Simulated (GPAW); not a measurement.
**Core-hole calculation of the N K edge in wurtzite (GaN)₁₋ₓ(InN)ₓ at x = 0**

Aim: the N K edge in wurtzite (GaN)₁₋ₓ(InN)ₓ at x = 0, one member of a composition series.

Calculated with GPAW 26.7.0; X-ray absorption from dipole matrix elements to empty bands, plane-wave PAW PBE.

## 1. Set-up

It takes space group P6_3mc (No. 186, hexagonal). Conventional cell: a = 3.189 Å, b = 3.189 Å, c = 5.185 Å, α = 90.00°, β = 90.00°, γ = 120.00°. Ga has 4 N at 1.95 Å nearest. Nearest to N lie 4 Ga at 1.95 Å. 16-atom wurtzite cell, 0 of 8 Ga sites taken by In at random, lattice constants typed for the ends and interpolated (Vegard). Farther neighbours and most contacts between anions are not listed.

Structure file:

```cif
data_structure
_symmetry_space_group_name_H-M 'P6_3mc'
_symmetry_Int_Tables_number 186
_cell_length_a 3.1890
_cell_length_b 3.1890
_cell_length_c 5.1850
_cell_angle_alpha 90.000
_cell_angle_beta 90.000
_cell_angle_gamma 120.000
_cell_volume 45.67
loop_
_atom_site_label
_atom_site_type_symbol
_atom_site_symmetry_multiplicity
_atom_site_Wyckoff_symbol
_atom_site_fract_x
_atom_site_fract_y
_atom_site_fract_z
_atom_site_occupancy
Ga1 Ga 2 b 0.66667 0.33333 0.00000 1
N1 N 2 b 0.33333 0.66667 0.87609 1
```

## 2. Relaxation

The cell was built by hand, so its atoms are relaxed first: near-edge features follow bond lengths closely.

The input, relax.py:

```python
import numpy as np
from ase import Atoms
from ase.parallel import parprint, paropen
from gpaw import GPAW, PW, FermiDirac, Mixer, MixerDif, setup_paths
from ase.optimize import BFGS

atoms = Atoms('GaNGaNGaNGaNGaNGaNGaNGaN',
    cell=[[6.378, 0, 0],
     [0, 5.52351, 0],
     [0, 0, 5.185]],
    scaled_positions=[[0, 0, 0],
     [0, 0.333333, 0.123907],
     [0, 0.333333, 0.5],
     [0, 0, 0.623907],
     [0.25, 0.5, 0],
     [0.25, 0.833333, 0.123907],
     [0.25, 0.833333, 0.5],
     [0.25, 0.5, 0.623907],
     [0.5, 0, 0],
     [0.5, 0.333333, 0.123907],
     [0.5, 0.333333, 0.5],
     [0.5, 0, 0.623907],
     [0.75, 0.5, 0],
     [0.75, 0.833333, 0.123907],
     [0.75, 0.833333, 0.5],
     [0.75, 0.5, 0.623907]],
    pbc=True)
atoms.calc = GPAW(legacy_gpaw=True, mode=PW(500, force_complex_dtype=True), xc='PBE', setups={},
    kpts={'size': (3, 3, 3), 'gamma': True}, occupations=FermiDirac(0.08),
    charge=0, mixer=Mixer(0.1, 5, 50), maxiter=150,
    convergence={'density': 0.0001, 'eigenstates': 1e-6}, txt='relax.txt')
steps = []
opt = BFGS(atoms, logfile='-')
opt.attach(lambda: steps.append([atoms.get_potential_energy(), float(np.linalg.norm(atoms.get_forces(), axis=1).max())]))
done = opt.run(fmax=0.05, steps=30)
out = dict(done=bool(done), steps=steps, frac=atoms.get_scaled_positions().tolist())
import json
with paropen('out.json', 'w') as f:
    json.dump(out, f)
```

On the command line:

```sh
$ OMP_NUM_THREADS=1 mpirun -n 4 gpaw python relax.py
```

Numbers of over 12 decimals in the logs are rounded to 6 here.

Output:

```text
Input parameters:
  convergence: {density: 0.0001,
                eigenstates: 1e-06}
  kpts: {gamma: True,
         size: (3, 3, 3)}
  maxiter: 150
  mixer: {backend: pulay,
          beta: 0.1,
          method: separate,
          nmaxold: 5,
          weight: 50}
  mode: {ecut: 500.0,
         force_complex_dtype: True,
         name: pw}
  occupations: {fixmagmom: False,
                name: fermi-dirac,
[...]
(s=0, k=0, n=31, [0.00, 0.00, 0.00]) -> (s=0, k=0, n=32, [0.00, 0.00, 0.00])
No difference between direct/indirect transitions

Forces in eV/Ang:
[...]
14 Ga   -0.00042    0.00160   -0.00838
 15 N    -0.00179    0.00105    0.00880
Step     Time          Energy          fmax
BFGS:    0 01:45:48      -91.980011        0.093368
BFGS:    1 01:45:54      -91.980951        0.081814
BFGS:    2 01:46:01      -91.980410        0.086640
BFGS:    3 01:46:09      -91.981399        0.009517
[key lines of the parts left out:]
Converged after 7 iterations.
Dipole moment: (-0.000000, 4.673610, -5.985922) |e|*Ang
Free energy:    -91.981399
Fermi level: 7.49629
```

Run time: 46 s. Hardware: 4 MPI ranks of Intel Xeon Platinum 8259CL at 2.50GHz (Skylake/Cascade Lake), shared host; peak memory 0.24 GiB; 3 min of CPU time.

In 3 steps the energy fell by 1 meV (energies extrapolated to zero smearing) and the largest force to 0.009 eV/Å. No atom moved by more than 0.005 Å.

## 3. Ground state of the crystal

A plain self-consistent run shows whether there is a gap, which decides the set-up of the core-hole run.

The input, scf.py:

```python
import numpy as np
from ase import Atoms
from ase.parallel import parprint, paropen
from gpaw import GPAW, PW, FermiDirac, Mixer, MixerDif, setup_paths
from gpaw.test import gen
setup_paths.insert(0, '.')
gen('N', name='nch1s', xcname='PBE', corehole=(1, 0, 0), write_xml=True)
from gpaw.mpi import world
world.barrier()

atoms = Atoms('GaNGaNGaNGaNGaNGaNGaNGaN',
    cell=[[6.378, 0, 0],
     [0, 5.52351, 0],
     [0, 0, 5.185]],
    scaled_positions=[[0, 0.9999918, 0.0004548],
     [0, 0.3332985, 0.1231778],
     [0, 0.3333411, 0.5004343],
     [0, 0.0000345, 0.6235841],
     [0.2500049, 0.5000011, 0.0004471],
     [0.2500413, 0.8332989, 0.1231757],
     [0.2500051, 0.8333319, 0.5004269],
     [0.2500416, 0.5000342, 0.6235801],
     [0.5, 0.0000108, 0.00044],
     [0.5, 0.3332992, 0.1231772],
     [0.5, 0.3333222, 0.50042],
     [0.5, 0.0000339, 0.6235804],
     [0.7499951, 0.5000011, 0.0004471],
     [0.7499587, 0.8332989, 0.1231757],
     [0.7499949, 0.8333319, 0.5004269],
     [0.7499584, 0.5000342, 0.6235801]],
    pbc=True)
atoms.calc = calc = GPAW(legacy_gpaw=True, mode=PW(500, force_complex_dtype=True), xc='PBE', setups={1: 'nch1s'},
    kpts={'size': (4, 5, 5), 'gamma': True}, occupations=FermiDirac(0.05),
    charge=0, mixer=Mixer(0.1, 5, 50), maxiter=150,
    convergence={'density': 0.0001, 'eigenstates': 1e-6}, txt='scf.txt')
energy = atoms.get_potential_energy() + calc.get_reference_energy()
ef = calc.get_fermi_level()
out = dict(energy=energy, fermi=ef, forces=atoms.get_forces().tolist())
parprint(f'all-electron energy {energy:.4f} eV, Fermi level {ef:.4f} eV')
ev = np.array([[calc.get_eigenvalues(k, s) for k in range(len(calc.get_ibz_k_points()))] for s in range(calc.get_number_of_spins())])
out['homo'], out['lumo'], out['counts'] = ev[ev < ef].max(), ev[ev > ef].min(), sorted(set((ev < ef).sum((0, 2)).tolist()))
out['filled'] = (ev[:, 0] < ef).sum(1).tolist()
import json
with paropen('out.json', 'w') as f:
    json.dump(out, f)
```

On the command line:

```sh
$ OMP_NUM_THREADS=1 mpirun -n 4 gpaw python scf.py
```

Output:

```text
Input parameters:
  convergence: {density: 0.0001,
                eigenstates: 1e-06}
  kpts: {gamma: True,
         size: (4, 5, 5)}
  maxiter: 150
  mixer: {backend: pulay,
          beta: 0.1,
          method: separate,
          nmaxold: 5,
          weight: 50}
  mode: {ecut: 500.0,
         force_complex_dtype: True,
         name: pw}
  occupations: {fixmagmom: False,
                name: fermi-dirac,
                width: 0.05}
  setups: {1: nch1s}
  xc: PBE

Initialize ...

[... PAW data sets ...]

Reference energy: -434931.144359  # eV

Spin-paired calculation

[... convergence settings ...]
Symmetries present (total): 2
  [... symmetry matrices ...]

100 k-points: 4 x 5 x 5 Monkhorst-Pack grid + [1/8,0.000000,0.000000]
39 k-points in the irreducible part of the Brillouin zone
       k-points in crystal coordinates                weights
   0:     0.00000000    0.00000000    0.00000000          1/100
   1:     0.00000000    0.00000000    0.20000000          2/100
   2:     0.00000000    0.00000000    0.40000000          2/100
   3:     0.00000000    0.20000000   -0.40000000          2/100
   4:     0.00000000    0.20000000   -0.20000000          2/100
   5:     0.00000000    0.20000000    0.00000000          2/100
   6:     0.00000000    0.20000000    0.20000000          2/100
   7:     0.00000000    0.20000000    0.40000000          2/100
   8:     0.00000000    0.40000000   -0.40000000          2/100
   9:     0.00000000    0.40000000   -0.20000000          2/100
          ...
  38:     0.50000000    0.40000000    0.40000000          2/100

Wave functions: Plane wave expansion
  Cutoff energy: 500.000 eV
  Number of coefficients (min, max): 4614, 4662
  Pulay-stress correction: 0.000000 eV/Ang^3 (de/decut=0.000000)
  Using FFTW library
  Wavefunction extrapolation:
    Improved wavefunction reuse through dual PAW basis

Occupation numbers: Fermi-Dirac:
  width: 0.0500  # eV

Eigensolver
   Davidson(niter=2)

Densities:
  Coarse grid: 35*30*27 grid
  Fine grid: 70*60*54 grid
  Total Charge: 0.000000

Density mixing:
  Method: separate
  Backend: pulay
  Linear mixing parameter: 0.1
  old densities: 5
  Width of damping distribution: 1.1
  Damping of long wavelength oscillations: 50

[... Hamiltonian set-up ...]
Number of atoms: 16
Number of atomic orbitals: 64
Number of bands in calculation: 43
Number of valence electrons: 64
Bands to converge: occupied

... initialized

Initializing position-dependent things.

Density initialized from atomic densities
Creating initial wave functions:
  43 bands from LCAO basis set

Positions:
   0 Ga     0.000000    5.523465    0.002358    ( 0.0000,  0.0000,  0.0000)
   1 N      0.000000    1.840978    0.638677    ( 0.0000,  0.0000,  0.0000)
   2 Ga     0.000000    1.841213    2.594752    ( 0.0000,  0.0000,  0.0000)
   3 N      0.000000    0.000191    3.233284    ( 0.0000,  0.0000,  0.0000)
   4 Ga     1.594531    2.761761    0.002318    ( 0.0000,  0.0000,  0.0000)
   5 N      1.594763    4.602735    0.638666    ( 0.0000,  0.0000,  0.0000)
   6 Ga     1.594533    4.602917    2.594713    ( 0.0000,  0.0000,  0.0000)
[...]
13 N      4.783237    4.602735    0.638666    ( 0.0000,  0.0000,  0.0000)
  14 Ga     4.783467    4.602917    2.594713    ( 0.0000,  0.0000,  0.0000)
  15 N      4.783235    2.761944    3.233263    ( 0.0000,  0.0000,  0.0000)

Unit cell:
           periodic     x           y           z      points  spacing
  1. axis:    yes    6.378000    0.000000    0.000000    35     0.1822
  2. axis:    yes    0.000000    5.523510    0.000000    30     0.1841
  3. axis:    yes    0.000000    0.000000    5.185000    27     0.1920

  Lengths:   6.378000   5.523510   5.185000
  Angles:   90.000000  90.000000  90.000000

Effective grid spacing dv^(1/3) = 0.1861

iter:   1  -105.071743
iter:   2   -98.642092   -1.08  -0.56
iter:   3   -92.007011   -0.21  -0.67
iter:   4   -92.214090   -1.12  -1.14
iter:   5   -92.012671   -1.98  -1.48
iter:   6   -92.012636   -3.50  -2.64
iter:   7   -92.090209   -2.13  -2.66
iter:   8   -92.012685   -2.17  -1.84
iter:   9   -92.012330   -3.89  -2.84
iter:  10   -92.011956c  -5.11  -2.97
iter:  11   -92.011938c  -6.09c -3.25
iter:  12   -92.011877c  -5.59  -3.32
iter:  13   -92.011910c  -6.02c -3.68
iter:  14   -92.011890c  -6.80c -3.39
iter:  15   -92.011870c  -5.23  -3.51
iter:  16   -92.011866c  -7.05c -4.00c

Converged after 16 iterations.

Dipole moment: (-0.000000, 4.675468, -5.987872) |e|*Ang

Energy contributions relative to reference atoms: (reference = -434931.144359)

Kinetic:       +248.266801
Potential:     -210.960755
External:        +0.000000
XC:            -129.321819
Entropy (-ST):   -0.000000
Local:           +0.003907
SIC:             +0.000000
--------------------------
Free energy:    -92.011866
Extrapolated:   -92.011866

Showing only first 2 kpts
 Kpt  Band  Eigenvalues  Occupancy
  0    30      6.49940    2.00000
  0    31      6.50009    2.00000
  0    32      8.39932    0.00000
  0    33     10.75762    0.00000

  1    30      6.38655    2.00000
  1    31      6.38737    2.00000
  1    32      9.32222    0.00000
  1    33     10.83557    0.00000

Fermi level: 7.47311

Gap: 1.899 eV
Transition (v -> c):
  (s=0, k=0, n=31, [0.00, 0.00, 0.00]) -> (s=0, k=0, n=32, [0.00, 0.00, 0.00])
No difference between direct/indirect transitions

Forces in eV/Ang:
  0 Ga    0.00000   -0.00446   -0.00157
  1 N     0.00000    0.00020    0.00799
  2 Ga    0.00000    0.00443   -0.00900
  3 N     0.00000   -0.00022    0.00604
  4 Ga    0.00013   -0.00278   -0.00293
  5 N     0.00071   -0.00007    0.00767
  6 Ga    0.00005    0.00276   -0.01029
[...]
13 N    -0.00071   -0.00007    0.00767
 14 Ga   -0.00005    0.00276   -0.01029
 15 N    -0.00080    0.00012    0.00592
Scalar-relativistic atomic PBE calculation for N (Nitrogen, Z=7)
Core hole in 1s state (1s occupation: 2.0)
300 radial gridpoints.
|------------------------------------------------|
|------------------------------------------------|
[... the atom generator's iteration count ...]

Energy contributions:
-------------------------
Kinetic:      +54.339986
XC:            -6.566540
Potential:   -102.225710
-------------------------
Total:        -54.452265

state      eigenvalue         ekin         rmax
-----------------------------------------------
1s^2.0 :   -14.137683    22.057244        0.148
2s^2.0 :    -0.682897     2.376541        1.013
2p^3.0 :    -0.260504     1.824138        0.974
-----------------------------------------------
(units: Bohr and Hartree)

Generating PAW setup
Kinetic energy of the core from tauc = 44.141722
Cutoffs:
rc(s)=1.140
rc(p)=1.000
rc(d)=1.090
rc(vbar)=1.120
rc(comp)=1.090
rc(nct)=1.140

Kinetic energy of the core states: 44.114489
Charge: 0.0
Core electrons: 2.0
Valence electrons: 5.0
Pseudo-core charge: 0.012446
Shape function alpha=8.417
Pseudo-electron charge 5.019651
state    eigenvalue         norm
--------------------------------
2s(2) :    -0.682897     1.073459
*s    :     0.317103
2p(3) :    -0.260504     0.953429
*p    :     0.739496
*d    :     0.000000
--------------------------------

Diagonalizing with gridspacing h=0.050

state   all-electron     PAW
-------------------------------
2s:      -0.682897    -0.683965
2p:      -0.260504    -0.262602
*d:                    0.047814
*f:                    0.075943
-------------------------------
all-electron energy -435023.1562 eV, Fermi level 7.4731 eV
```

Elapsed: 62 s, on 4 MPI ranks; peak memory 0.31 GiB.

The mesh shows a gap of 1.90 eV. The excited electron is kept all the same, so that all members of the series, with or without a gap, are treated alike.

## 4. Reference energy of the cell

The photon energy needs a difference of total energies, so the cell and mesh of the coming hole run are first run without a hole.

Changes to scf.py since step 3:

```diff
@@ -32,3 +32,3 @@
 atoms.calc = calc = GPAW(legacy_gpaw=True, mode=PW(500, force_complex_dtype=True), xc='PBE', setups={1: 'nch1s'},
-    kpts={'size': (4, 5, 5), 'gamma': True}, occupations=FermiDirac(0.05),
+    kpts={'size': (3, 3, 3), 'gamma': True}, occupations=FermiDirac(0.02),
     charge=0, mixer=Mixer(0.1, 5, 50), maxiter=150,
```

Output:

```text
Input parameters:
  convergence: {density: 0.0001,
                eigenstates: 1e-06}
  kpts: {gamma: True,
         size: (3, 3, 3)}
  maxiter: 150
  mixer: {backend: pulay,
          beta: 0.1,
          method: separate,
          nmaxold: 5,
          weight: 50}
  mode: {ecut: 500.0,
         force_complex_dtype: True,
         name: pw}
  occupations: {fixmagmom: False,
                name: fermi-dirac,
[...]
2s(2) :    -0.682897     1.073459
*s    :     0.317103
2p(3) :    -0.260504     0.953429
*p    :     0.739496
*d    :     0.000000
--------------------------------

Diagonalizing with gridspacing h=0.050

state   all-electron     PAW
-------------------------------
2s:      -0.682897    -0.683965
2p:      -0.260504    -0.262602
*d:                    0.047814
*f:                    0.075943
-------------------------------
all-electron energy -435023.1257 eV, Fermi level 7.2577 eV
[key lines of the parts left out:]
Converged after 17 iterations.
Dipole moment: (-0.000000, 4.673835, -5.985034) |e|*Ang
Free energy:    -91.981305
Fermi level: 7.25768
```

Run time: 27 s. Hardware: 4 MPI ranks; peak memory 0.24 GiB; 1.8 min of CPU time.

Reference energy: -435023.126 eV with the cores included.

(Continued in part 2 of 3.)

[Banner, clock and machine lines of the logs are left out without a mark of their own.]

[Logs are printed without paths, hosts, clocks, repeated set-up lines and the standing remarks that a program may print on its own settings, such as how far it seeks lower states.]

[Hosts, paths, dates, database ids (printed as entryN), source tags and the programs' standing remarks are cut or masked in the printed files.]

[Lists of maxima count a maximum above −3 eV only where it reaches 4 % of the highest in the window and stands out from its surroundings by 2 % of it (1.5 % where it reaches 55 %); shoulders and weaker maxima are passed over, and of the rest the first, up to two pre-edge ones and the few strongest are named.]
